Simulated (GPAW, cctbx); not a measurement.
# MgS under hydrostatic strain (PBE): the 111 structure factor

Question: how do the X-ray and electron structure factors of 111 follow the lattice constant, and does the bonding part keep its size?

MgS (F-43m, 8 atoms in the cube) is run at 7 fixed lattice constants; settings at the smallest: PBE, 600 eV, 7×7×7 k-points, Fermi–Dirac width 0.02 eV. All densities: GPAW, PBE, all-electron density rebuilt from PAW, static atoms, no spin–orbit coupling; “free” means superposed spherical PBE atoms. F and V are absolute values.

```
 a (Å)   d (Å)  F free (e)  F crystal (e)  ΔF (e)  V free (V)  V crystal (V)  Δρ at the bond midpoint (e/Å³)
5.4720  3.1593       61.98          62.90   +0.91       5.032          4.778                           +0.10
5.5575  3.2086       62.32          63.21   +0.89       4.861          4.617                           +0.09
5.6316  3.2514       62.61          63.48   +0.87       4.718          4.484                           +0.09
5.7741  3.3337       63.15          63.98   +0.83       4.458          4.243                           +0.08
5.8482  3.3765       63.43          64.23   +0.81       4.330          4.124                           +0.08
5.9280  3.4225       63.71          64.50   +0.79       4.198          4.001                           +0.08
```

**Problem.** Fit |V(111)| of the crystal against a and predict it at a = 5.7000 Å.

Take x = a − 5.7. Least squares by hand for |V| = A + B·x, n = 6: Σx = 0.01140, Σy = 26.2470, Σx² = 0.156407, Σxy = -0.2162. B = (nΣxy − ΣxΣy)/(nΣx² − (Σx)²) = -1.7014, A = (Σy − BΣx)/n = 4.3777. Residuals: +0.012, -0.003, -0.010, -0.009, -0.002, +0.011 V.

At x = 0.0000 the line gives 4.378 V.

A parabola through the same points has an x² coefficient of +0.4526 (r.m.s. residual 0.001, against 0.009 for the line) and gives 4.366 V.

The withheld run gives 4.366 V: the line misses by +0.012 and the parabola by 0.000 V, on a range of 0.777 V across the series. Its full row: a (Å) 5.7000, d (Å) 3.2909, F free (e) 62.88, F crystal (e) 63.73, ΔF (e) +0.85, V free (V) 4.591, V crystal (V) 4.366, Δρ at the bond midpoint (e/Å³) +0.09.

|V| falls by 0.097 V, or 2.2 %, for each per cent of expansion. The bonding part ΔF goes from +0.91 e at the smallest cell to +0.79 e at the largest, so it shrinks as the cell expands. In V it is worth -5.0 to -4.7 %.

Measured cost of this study's runs, whether or not they are used above (MgS), on shared hosts:

| program | run | level | atoms | k-mesh | cutoff | hardware | runs | wall time |
| --- | --- | --- | --- | --- | --- | --- | --- | --- |
| GPAW | SCF and density | PBE | 2 | 7×7×7 | 600 eV | 4 MPI ranks of Arm Neoverse N1 | 6 | 8.3 to 19 s each |
| cctbx | structure factors | – | – | – | – | 1 thread of Arm Neoverse N1 | 6 | 0.42 to 0.7 s each |
| GPAW | SCF and density | PBE | 2 | 7×7×7 | 600 eV | 4 MPI ranks of Intel Xeon at 2.50GHz (Skylake/Cascade Lake) | 1 | 20 s |
| cctbx | structure factors | – | – | – | – | 1 thread of Intel Xeon at 2.50GHz (Skylake/Cascade Lake) | 1 | 1 s |

Each time is that of one step. Some steps read the files of earlier runs, which need not all be listed here.

[Logs are printed without paths, hosts, clocks, repeated set-up lines and the standing remarks that a program may print on its own settings, such as how far it seeks lower states.]
